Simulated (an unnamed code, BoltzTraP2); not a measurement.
**SnGeTe2 (invented, started as alpha-NaFeO2): deformation potentials from strained cells**

Aim: how do the band edges of SnGeTe2 (invented, started as alpha-NaFeO2) move and split under small strains? The cell was relaxed beforehand at this level; its volume lies 0.2 % under that of the starting entry.

Program: the unnamed code. Level of theory: DFT PBEsol, scalar-relativistic, plane waves, PAW. Results are calculated unless marked as measured.

## Step 1: The starting structure

Symmetry: R-3m, No. 166, trigonal system. The conventional cell has a = 4.304 Å, b = 4.304 Å, c = 21.181 Å, α = 90.00°, β = 90.00°, γ = 120.00°. Nearest to Ge lie 6 Te at 2.97 Å. Nearest to Sn lie 6 Te at 3.13 Å. Nearest to Te lie 3 Ge at 2.97 Å and 3 Sn at 3.13 Å. Farther neighbours and most contacts between anions are not listed.

## Step 2: Tighter thresholds

The runs that follow take small differences, which need a base closer to rest than an ordinary relaxation gives.

Contents of input.yaml:

```yaml
crystal:
  lattice:
    - [2.1519606534, 1.2424348954, 7.0604683114]
    - [-2.1519606534, 1.2424348954, 7.0604683114]
    - [0.0, -2.4848702921, 7.0604682232]
  atoms:
    - { symbol: Ge, position: [1.0, 0.0, 0.0] }
    - { symbol: Sn, position: [0.5, 0.5, 0.5] }
    - { symbol: Te, position: [0.2561771708, 0.2561771708, 0.2561771708] }
    - { symbol: Te, position: [0.7438228292, 0.7438228292, 0.7438228292] }
kpoints:
  mp_grid: { grid: [9, 9, 9] }
hamiltonian:
  xc: pbesol
scf:
  occupations: { method: gaussian, width: 0.01 }
output:
  forces: true
  stress: true
  eigenvalues: true
relax:
  adjacent_minimum: "off"
  f_tol: 0.001
  max_steps: 60
  cell: { stress_tol: 0.01 }
```

Launch:

```
$ dft run input.yaml --threads 2 --pin off --max-ram 5120MiB --backend cpu --events-out ev --progress --plain --runs-dir out
```

Numbers of over 12 decimals in the logs are rounded to 6 here.

What it wrote:

```text
[...]
cell:  # Å, volume = 113.2642 Å³
    - [2.151961, 1.242435, 7.060468]
    - [-2.151961, 1.242435, 7.060468]
    - [0.0, -2.484870, 7.060468]
  atoms:
    - { symbol: Ge, position: [1.000000, 0.0, -5.551115123125783e-17] }
    - { symbol: Sn, position: [0.500000, 0.500000, 0.500000] }
    - { symbol: Te, position: [0.256177, 0.256177, 0.2561771708] }
    - { symbol: Te, position: [0.743823, 0.743823, 0.7438228292] }
[key lines of the parts left out:]
SCF converged after 6 iterations
Free energy (F): -24007.013467 eV
Fermi energy:    9.919129 eV
P = ⅓ Tr σ = 0.0017 GPa (0.017 kbar)
```

Wall time 26 s (2 threads of Arm Neoverse V1, shared host); peak memory 0.59 GiB; 51 s of CPU time.

Little changed from the start: no atom moved by 0.005 Å and no cell edge by 0.1 %.

This step gave:

```
free energy                         : -24007.0135 eV
pressure                            : 0.001722 GPa
energy per atom                     : -6001.7534 eV
volume per atom                     : 28.32 Å³
VBM k                               : 0, 0, 0
CBM k                               : 0, 0, 0
gap on the ground-state mesh        : 0.1320 eV
direct gap on the ground-state mesh : 0.1320 eV
```

## Step 3: Effective masses

Central differences along 13 directions give the curvature at each extremum. Two step lengths are used, which the caption names.

input.yaml, the sections that differ from step 2:

```yaml
scf:
  occupations: { method: gaussian, width: 0.01 }
  n_extra_bands: 10
output:
  eigenvalues: true
  eigenstates:
    kpoints:
      - [0.0, -0.5, -0.5]
      - [0.002739961, -0.502739961, -0.5]
      - [0.001581917, -0.498418083, -0.503163835]
      - [0.008989667, -0.491010333, -0.491010333]
      - [0.00305603, -0.500818861, -0.502237169]
      - [0.000818861, -0.50305603, -0.497762831]
      - [0.0082941, -0.49558079, -0.493643345]
      - [-0.00441921, -0.5082941, -0.506356655]
      [... 257 more points cut here ...]
checkpoint:
  read: start.run
  write: ck
  compress: false
  write_wavefunctions: false
  write_every: 100000
# crystal, kpoints, hamiltonian: as in step 2
# relax: removed
```

What it wrote:

```text
Warning: checkpoint.read: basis.xc_grid differs: saved 2, current 1 (points along each axis for each point of the dense box; where the key is left out runs that use forces, runs that use the stress, dielectric runs by a finite field, finite-displacement phonons, runs of phonons.displacement_patterns under a GGA or a meta-GGA, phonons by method: dfpt, dielectric runs by the response, runs on support functions, runs on [...]
[...]
--- Band table (eV; the first three rows and the last of 85) ---
  k-point 0: bands = [... 26 lower, 7.8043, 8.1763, 8.1763, 9.8532, 9.9851, 10.1375, 10.1375, 13.3162, ... 6 higher]
  k-point 1: bands = [... 26 lower, 7.7363, 7.9533, 8.4139, 8.8059, 10.5743, 10.7399, 11.9118, 12.1686, ... 6 higher]
  k-point 2: bands = [... 26 lower, 7.4541, 7.5678, 8.0614, 9.2372, 10.6478, 11.4165, 11.8161, 12.9689, ... 6 higher]
  k-point 84: bands = [... 26 lower, 7.5080, 8.3676, 8.9389, 9.6224, 10.6183, 10.6489, 10.6972, 12.5610, ... 6 higher]
[key lines of the parts left out:]
SCF converged after 3 iterations
Free energy (F): -24007.013465 eV
Fermi energy:    9.919132 eV
```

Wall time 38 s (2 threads); peak memory 0.77 GiB.

This step gave:

```
gap                             : 0.0965 eV
least direct gap at the extrema : 0.132 eV
```

Principal masses from central differences at 0.008 and 0.03 1/Å; none where several bands meet, where no mass tensor could be fitted or where the gap at the point is too small for a parabola. Band extrema:

| band | point | k1 | k2 | k3 | valleys in the zone | degeneracy | E - E_VBM (eV) | direct gap there (eV) | m1 (m_e) | m2 (m_e) | m3 (m_e) | DOS mass of one valley (m_e) | conductivity mass (m_e) | non-parabolicity (1/eV) |
| --- | --- | --- | --- | --- | --- | --- | --- | --- | --- | --- | --- | --- | --- | --- |
| conduction | F | 0 | -0.5 | -0.5 | 3 | 1 | 0.0965 | 0.1489 | 0.0359 | 0.147 | 0.198 | 0.101 | 0.0755 | 15 |
| conduction | Γ | 0 | 0 | 0 | 1 | 1 | 0.132 | 0.132 | 0.0844 | 0.101 | 0.102 | 0.0954 | 0.0951 | 15 |
| conduction | (0.03,-0.47,-0.47) | 0.0255 | -0.4653 | -0.4653 | 6 | 1 | 0.1175 | 0.2629 | 0.055 | 0.33 | 0.631 | 0.225 | 0.132 | - |
| valence | Γ | 0 | 0 | 0 | 1 | 1 | 0 | 0.132 | 0.0171 | 0.0171 | 0.0905 | 0.0298 | 0.0234 | 4.3 |
| valence | F | 0 | -0.5 | -0.5 | 3 | 1 | -0.0525 | 0.1489 | 0.0149 | 0.0202 | 0.0908 | 0.0301 | 0.0235 | 4.3 |

The refined gap is 0.097 eV, 35 meV under the value on the ground-state mesh, which misses an extremum. Spin–orbit coupling is left out, and with these heavy atoms it can move the edges and change the masses.

## Step 4: Strained cell: uniform, +0.5 %

Uniform scaling of the cell gives the volume potentials and the stiffness against it.

The cell differs from the one that the last finished run ended in (a 7.485 → 7.522 Å, b 7.485 → 7.522 Å, c 7.485 → 7.522 Å).

Contents of input.yaml:

```yaml
crystal:
  lattice:
    - [2.1627204566, 1.2486470699, 7.095770653]
    - [-2.1627204566, 1.2486470699, 7.095770653]
    - [0.0, -2.4972946436, 7.0957705643]
  atoms:
    - { symbol: Ge, position: [1.0, 0.0, 0.0] }
    - { symbol: Sn, position: [0.5, 0.5, 0.5] }
    - { symbol: Te, position: [0.2561771708, 0.2561771708, 0.2561771708] }
    - { symbol: Te, position: [0.7438228292, 0.7438228292, 0.7438228292] }
kpoints:
  mp_grid: { grid: [9, 9, 9] }
hamiltonian:
  xc: pbesol
scf:
  occupations: { method: gaussian, width: 0.01 }
  n_extra_bands: 7
output:
  forces: true
  stress: true
  eigenvalues: true
  eigenstates:
    kpoints:
      - [0.0, 0.5, 0.5]
      - [0.5, 0.0, 0.5]
      - [0.5, 0.5, 0.0]
      - [0.0, 0.0, 0.0]
      - [-0.025454949, 0.465303563, 0.465303563]
      - [0.465303563, -0.025454949, 0.465303563]
      - [0.465303563, 0.465303563, -0.025454949]
      - [0.0, 0.0, 0.0]
  write_potential: true
  volumetric_format: npy
relax:
  adjacent_minimum: "off"
  f_tol: 0.002
  max_steps: 30
```

What it wrote:

```text
[...]
--- Relaxed structure (2 steps of the walk, 2 accepted, 0 SCFs on fresh bases) ---
  F+E_penalty+E_count = -24007.00944656 eV   max|allowed force component| = 1.936e-3 eV/Å
  atoms:
    - { symbol: Ge, position: [1.0, -5.551115123125783e-17, 0.0] }
    - { symbol: Sn, position: [0.5, 0.5, 0.500000] }
    - { symbol: Te, position: [0.256138, 0.256138, 0.256138] }
    - { symbol: Te, position: [0.743862, 0.743862, 0.743862] }
[key lines of the parts left out:]
SCF converged after 4 iterations
Free energy (F): -24007.009447 eV
Fermi energy:    9.673952 eV
P = ⅓ Tr σ = -0.7457 GPa (-7.457 kbar)
```

It took 28 s on 2 threads; peak memory 0.59 GiB; 56 s of CPU time.

Hardly anything moved in the relaxation; the energy changed by under 0.2 meV an atom.

From the run's Fermi level; bands 1 to 30 are filled. Levels at the listed points:

| k1 | k2 | k3 | band 28 (eV) | band 29 (eV) | band 30 (eV) | band 31 (eV) | band 32 (eV) | band 33 (eV) |
| --- | --- | --- | --- | --- | --- | --- | --- | --- |
| 0 | 0.5 | 0.5 | -1.685 | -1.665 | -0.1324 | 0.0492 | 0.1926 | 0.2369 |
| 0.5 | 0 | 0.5 | -1.685 | -1.665 | -0.1324 | 0.0492 | 0.1926 | 0.2369 |
| 0.5 | 0.5 | 0 | -1.685 | -1.665 | -0.1324 | 0.0492 | 0.1926 | 0.2369 |
| 0 | 0 | 0 | -1.694 | -1.694 | -0.0827 | 0.0827 | 0.255 | 0.255 |
| -0.0255 | 0.4653 | 0.4653 | -1.7 | -1.681 | -0.2144 | 0.0706 | 0.2602 | 0.2782 |
| 0.4653 | -0.0255 | 0.4653 | -1.7 | -1.681 | -0.2144 | 0.0706 | 0.2602 | 0.2782 |
| 0.4653 | 0.4653 | -0.0255 | -1.7 | -1.681 | -0.2144 | 0.0706 | 0.2602 | 0.2782 |
| 0 | 0 | 0 | -1.694 | -1.694 | -0.0827 | 0.0827 | 0.255 | 0.255 |

The pressure is -0.75 GPa.

## Step 5: Strained cell: uniform, -0.5 %

The opposite sign, so that central differences cancel the even orders.

The cell differs from the one that the last finished run ended in (a 7.522 → 7.448 Å, b 7.522 → 7.448 Å, c 7.522 → 7.448 Å).

input.yaml, as its differences from that of step 4:

```diff
@@ -2,5 +2,5 @@
   lattice:
-    - [2.1627204566, 1.2486470699, 7.095770653]
-    - [-2.1627204566, 1.2486470699, 7.095770653]
-    - [0.0, -2.4972946436, 7.0957705643]
+    - [2.1412008501, 1.2362227209, 7.0251659698]
+    - [-2.1412008501, 1.2362227209, 7.0251659698]
+    - [0.0, -2.4724459407, 7.0251658821]
   atoms:
```

What it wrote:

```text
[...]
Crystal: 4 atoms, lattice volume = 111.574 Å³
Basis set: ecut = 420 eV, 2147 PW (Γ), FFT grids on a1−a2, a2, −a2+a3, exchange–correlation on 60×100×60 points (8 copies of the dense FFT grid, shifted against one another)
Bands: 37, of which v1, the nominal top of the filled ones, is band 30 counted from 1 (29 counted from 0)
Symmetry: 12 space group operations
[...]
--- Relaxed structure (2 steps of the walk, 2 accepted, 0 SCFs on fresh bases) ---
  F+E_penalty+E_count = -24007.00927199 eV   max|allowed force component| = 9.848e-4 eV/Å
  atoms:
    - { symbol: Ge, position: [1.000000, 0.0, 0.0] }
    - { symbol: Sn, position: [0.5, 0.5, 0.5] }
    - { symbol: Te, position: [0.256177, 0.256177, 0.256177] }
    - { symbol: Te, position: [0.7438228292, 0.7438228292, 0.743823] }
[key lines of the parts left out:]
SCF converged after 2 iterations
Free energy (F): -24007.009272 eV
Fermi energy:    10.169833 eV
P = ⅓ Tr σ = 0.8045 GPa (8.045 kbar)
```

Wall time 25 s (2 threads); peak memory 0.58 GiB; 49 s of CPU time.

No atom moved by 0.005 Å in the relaxation.

From the run's Fermi level; bands 1 to 30 are filled. Levels at the listed points:

| k1 | k2 | k3 | band 28 (eV) | band 29 (eV) | band 30 (eV) | band 31 (eV) | band 32 (eV) | band 33 (eV) |
| --- | --- | --- | --- | --- | --- | --- | --- | --- |
| 0 | 0.5 | 0.5 | -1.783 | -1.761 | -0.1041 | 0.0103 | 0.1176 | 0.16 |
| 0.5 | 0 | 0.5 | -1.783 | -1.761 | -0.1041 | 0.0103 | 0.1176 | 0.16 |
| 0.5 | 0.5 | 0 | -1.783 | -1.761 | -0.1041 | 0.0103 | 0.1176 | 0.16 |
| 0 | 0 | 0 | -1.793 | -1.793 | -0.0485 | 0.0485 | 0.1794 | 0.1794 |
| -0.0255 | 0.4653 | 0.4653 | -1.798 | -1.778 | -0.2107 | 0.0314 | 0.1843 | 0.229 |
| 0.4653 | -0.0255 | 0.4653 | -1.798 | -1.778 | -0.2107 | 0.0314 | 0.1843 | 0.229 |
| 0.4653 | 0.4653 | -0.0255 | -1.798 | -1.778 | -0.2107 | 0.0314 | 0.1843 | 0.229 |
| 0 | 0 | 0 | -1.793 | -1.793 | -0.0485 | 0.0485 | 0.1794 | 0.1794 |

The pressure is 0.80 GPa.

## Step 6: Strained cell: along x, +0.5 %

A stretch along x gives the potentials and stresses for that axis.

The cell differs from the one that the last finished run ended in (a 7.448 → 7.488 Å, b 7.448 → 7.488 Å, c 7.448 → 7.485 Å).

input.yaml, as its differences from that of step 5:

```diff
@@ -2,5 +2,5 @@
   lattice:
-    - [2.1412008501, 1.2362227209, 7.0251659698]
-    - [-2.1412008501, 1.2362227209, 7.0251659698]
-    - [0.0, -2.4724459407, 7.0251658821]
+    - [2.1627204566, 1.2424348954, 7.0604683114]
+    - [-2.1627204566, 1.2424348954, 7.0604683114]
+    - [0.0, -2.4848702921, 7.0604682232]
   atoms:
```

What it wrote:

```text
[...]
Crystal: 4 atoms, lattice volume = 113.831 Å³
Basis set: ecut = 420 eV, 2215 PW (Γ), FFT grids on a1−a2, a2, −a2+a3, exchange–correlation on 60×108×60 points (8 copies of the dense FFT grid, shifted against one another)
Bands: 37, of which v1, the nominal top of the filled ones, is band 30 counted from 1 (29 counted from 0)
Symmetry: 4 space group operations
[...]
--- Relaxed structure (2 steps of the walk, 2 accepted, 0 SCFs on fresh bases) ---
  F+E_penalty+E_count = -24007.01259710 eV   max|allowed force component| = 1.856e-3 eV/Å
  atoms:
    - { symbol: Ge, position: [1.0, 0.0, -5.551115123125783e-17] }
    - { symbol: Sn, position: [0.500000, 0.500000, 0.5] }
    - { symbol: Te, position: [0.256153, 0.256153, 0.256120] }
    - { symbol: Te, position: [0.743847, 0.743847, 0.743880] }
[key lines of the parts left out:]
SCF converged after 4 iterations
Free energy (F): -24007.012597 eV
Fermi energy:    9.821684 eV
P = ⅓ Tr σ = -0.2512 GPa (-2.512 kbar)
```

It took 63 s on 2 threads; peak memory 0.86 GiB.

Hardly anything moved in the relaxation; the energy changed by under 0.2 meV an atom.

From the run's Fermi level; bands 1 to 30 are filled. Levels at the listed points:

| k1 | k2 | k3 | band 28 (eV) | band 29 (eV) | band 30 (eV) | band 31 (eV) | band 32 (eV) | band 33 (eV) |
| --- | --- | --- | --- | --- | --- | --- | --- | --- |
| 0 | 0.5 | 0.5 | -1.691 | -1.673 | -0.0925 | 0.0676 | 0.1956 | 0.2376 |
| 0.5 | 0 | 0.5 | -1.691 | -1.673 | -0.0925 | 0.0676 | 0.1956 | 0.2376 |
| 0.5 | 0.5 | 0 | -1.702 | -1.702 | -0.1201 | 0.0459 | 0.1771 | 0.2016 |
| 0 | 0 | 0 | -1.732 | -1.71 | -0.069 | 0.069 | 0.2208 | 0.2514 |
| -0.0255 | 0.4653 | 0.4653 | -1.707 | -1.689 | -0.1826 | 0.089 | 0.2608 | 0.2901 |
| 0.4653 | -0.0255 | 0.4653 | -1.707 | -1.689 | -0.1826 | 0.089 | 0.2608 | 0.2901 |
| 0.4653 | 0.4653 | -0.0255 | -1.718 | -1.717 | -0.2097 | 0.0721 | 0.2253 | 0.266 |
| 0 | 0 | 0 | -1.732 | -1.71 | -0.069 | 0.069 | 0.2208 | 0.2514 |

## Step 7: Strained cell: along x, -0.5 %

The opposite sign, so that central differences cancel the even orders.

The cell differs from the one that the last finished run ended in (γ 33.6 → 33.3°; other edges change by under 0.2 %).

input.yaml, as its differences from that of step 6:

```diff
@@ -2,4 +2,4 @@
   lattice:
-    - [2.1627204566, 1.2424348954, 7.0604683114]
-    - [-2.1627204566, 1.2424348954, 7.0604683114]
+    - [2.1412008501, 1.2424348954, 7.0604683114]
+    - [-2.1412008501, 1.2424348954, 7.0604683114]
     - [0.0, -2.4848702921, 7.0604682232]
```

What it wrote:

```text
[...]
Crystal: 4 atoms, lattice volume = 112.698 Å³
Basis set: ecut = 420 eV, 2179 PW (Γ), FFT grids on a1−a2, a2, −a2+a3, exchange–correlation on 60×108×60 points (8 copies of the dense FFT grid, shifted against one another)
Bands: 37, of which v1, the nominal top of the filled ones, is band 30 counted from 1 (29 counted from 0)
Symmetry: 4 space group operations
[...]
--- Relaxed structure (2 steps of the walk, 2 accepted, 0 SCFs on fresh bases) ---
  F+E_penalty+E_count = -24007.01257959 eV   max|allowed force component| = 5.623e-4 eV/Å
  atoms:
    - { symbol: Ge, position: [1.0, 0.0, -5.551115123125783e-17] }
    - { symbol: Sn, position: [0.5, 0.5, 0.5] }
    - { symbol: Te, position: [0.256177, 0.256177, 0.256177] }
    - { symbol: Te, position: [0.7438228292, 0.7438228292, 0.743823] }
[key lines of the parts left out:]
SCF converged after 2 iterations
Free energy (F): -24007.012580 eV
Fermi energy:    10.014274 eV
P = ⅓ Tr σ = 0.2635 GPa (2.635 kbar)
```

Wall time 58 s (2 threads); peak memory 0.85 GiB; 1.9 min of CPU time.

No atom moved by 0.005 Å in the relaxation.

From the run's Fermi level; bands 1 to 30 are filled. Levels at the listed points:

| k1 | k2 | k3 | band 28 (eV) | band 29 (eV) | band 30 (eV) | band 31 (eV) | band 32 (eV) | band 33 (eV) |
| --- | --- | --- | --- | --- | --- | --- | --- | --- |
| 0 | 0.5 | 0.5 | -1.773 | -1.748 | -0.141 | -0.0041 | 0.1183 | 0.1646 |
| 0.5 | 0 | 0.5 | -1.773 | -1.748 | -0.141 | -0.0041 | 0.1183 | 0.1646 |
| 0.5 | 0.5 | 0 | -1.762 | -1.719 | -0.1117 | 0.0059 | 0.15 | 0.2011 |
| 0 | 0 | 0 | -1.773 | -1.75 | -0.0577 | 0.0577 | 0.1966 | 0.2194 |
| -0.0255 | 0.4653 | 0.4653 | -1.788 | -1.765 | -0.2371 | 0.0168 | 0.188 | 0.2196 |
| 0.4653 | -0.0255 | 0.4653 | -1.788 | -1.765 | -0.2371 | 0.0168 | 0.188 | 0.2196 |
| 0.4653 | 0.4653 | -0.0255 | -1.778 | -1.736 | -0.2093 | 0.0281 | 0.2248 | 0.2507 |
| 0 | 0 | 0 | -1.773 | -1.75 | -0.0577 | 0.0577 | 0.1966 | 0.2194 |

## Step 8: Strained cell: along z, +0.5 %

A stretch along z gives the potentials and stresses for that axis.

The cell differs from the one that the last finished run ended in (a 7.482 → 7.518 Å, b 7.482 → 7.518 Å, c 7.485 → 7.518 Å).

input.yaml, as its differences from that of step 7:

```diff
@@ -2,5 +2,5 @@
   lattice:
-    - [2.1412008501, 1.2424348954, 7.0604683114]
-    - [-2.1412008501, 1.2424348954, 7.0604683114]
-    - [0.0, -2.4848702921, 7.0604682232]
+    - [2.1519606534, 1.2424348954, 7.095770653]
+    - [-2.1519606534, 1.2424348954, 7.095770653]
+    - [0.0, -2.4848702921, 7.0957705643]
   atoms:
```

What it wrote:

```text
[...]
Crystal: 4 atoms, lattice volume = 113.831 Å³
Basis set: ecut = 420 eV, 2225 PW (Γ), FFT grids on a1−a2, a2, −a2+a3, exchange–correlation on 60×108×60 points (8 copies of the dense FFT grid, shifted against one another)
Bands: 37, of which v1, the nominal top of the filled ones, is band 30 counted from 1 (29 counted from 0)
Symmetry: 12 space group operations
[...]
--- Relaxed structure (2 steps of the walk, 2 accepted, 0 SCFs on fresh bases) ---
  F+E_penalty+E_count = -24007.01276390 eV   max|allowed force component| = 2.224e-4 eV/Å
  atoms:
    - { symbol: Ge, position: [1.0, 0.0, 0.0] }
    - { symbol: Sn, position: [0.500000, 0.500000, 0.5] }
    - { symbol: Te, position: [0.2561771708, 0.2561771708, 0.256177] }
    - { symbol: Te, position: [0.7438228292, 0.7438228292, 0.7438228292] }
[key lines of the parts left out:]
SCF converged after 2 iterations
Free energy (F): -24007.012764 eV
Fermi energy:    9.864891 eV
P = ⅓ Tr σ = -0.2547 GPa (-2.547 kbar)
```

Run time: 26 s. Hardware: 2 threads; peak memory 0.58 GiB; 50 s of CPU time.

From the run's Fermi level; bands 1 to 30 are filled. Levels at the listed points:

| k1 | k2 | k3 | band 28 (eV) | band 29 (eV) | band 30 (eV) | band 31 (eV) | band 32 (eV) | band 33 (eV) |
| --- | --- | --- | --- | --- | --- | --- | --- | --- |
| 0 | 0.5 | 0.5 | -1.76 | -1.721 | -0.1622 | -0.0138 | 0.134 | 0.1883 |
| 0.5 | 0 | 0.5 | -1.76 | -1.721 | -0.1622 | -0.0138 | 0.134 | 0.1883 |
| 0.5 | 0.5 | 0 | -1.76 | -1.721 | -0.1622 | -0.0138 | 0.134 | 0.1883 |
| 0 | 0 | 0 | -1.735 | -1.735 | -0.0724 | 0.0724 | 0.2262 | 0.2262 |
| -0.0255 | 0.4653 | 0.4653 | -1.775 | -1.737 | -0.2501 | 0.0068 | 0.2116 | 0.2265 |
| 0.4653 | -0.0255 | 0.4653 | -1.775 | -1.737 | -0.2501 | 0.0068 | 0.2116 | 0.2265 |
| 0.4653 | 0.4653 | -0.0255 | -1.775 | -1.737 | -0.2501 | 0.0068 | 0.2116 | 0.2265 |
| 0 | 0 | 0 | -1.735 | -1.735 | -0.0724 | 0.0724 | 0.2262 | 0.2262 |

(Part 1 of 2 ends here.)

[Launcher and loader lines and one remark on files are left out of these logs.]

[Logs are printed without paths, hosts, clocks, repeated set-up lines and the standing remarks that a program may print on its own settings, such as how far it seeks lower states.]

[Hosts, paths, dates, database ids (printed as entryN), source tags and the programs' standing remarks are cut or masked in the printed files.]
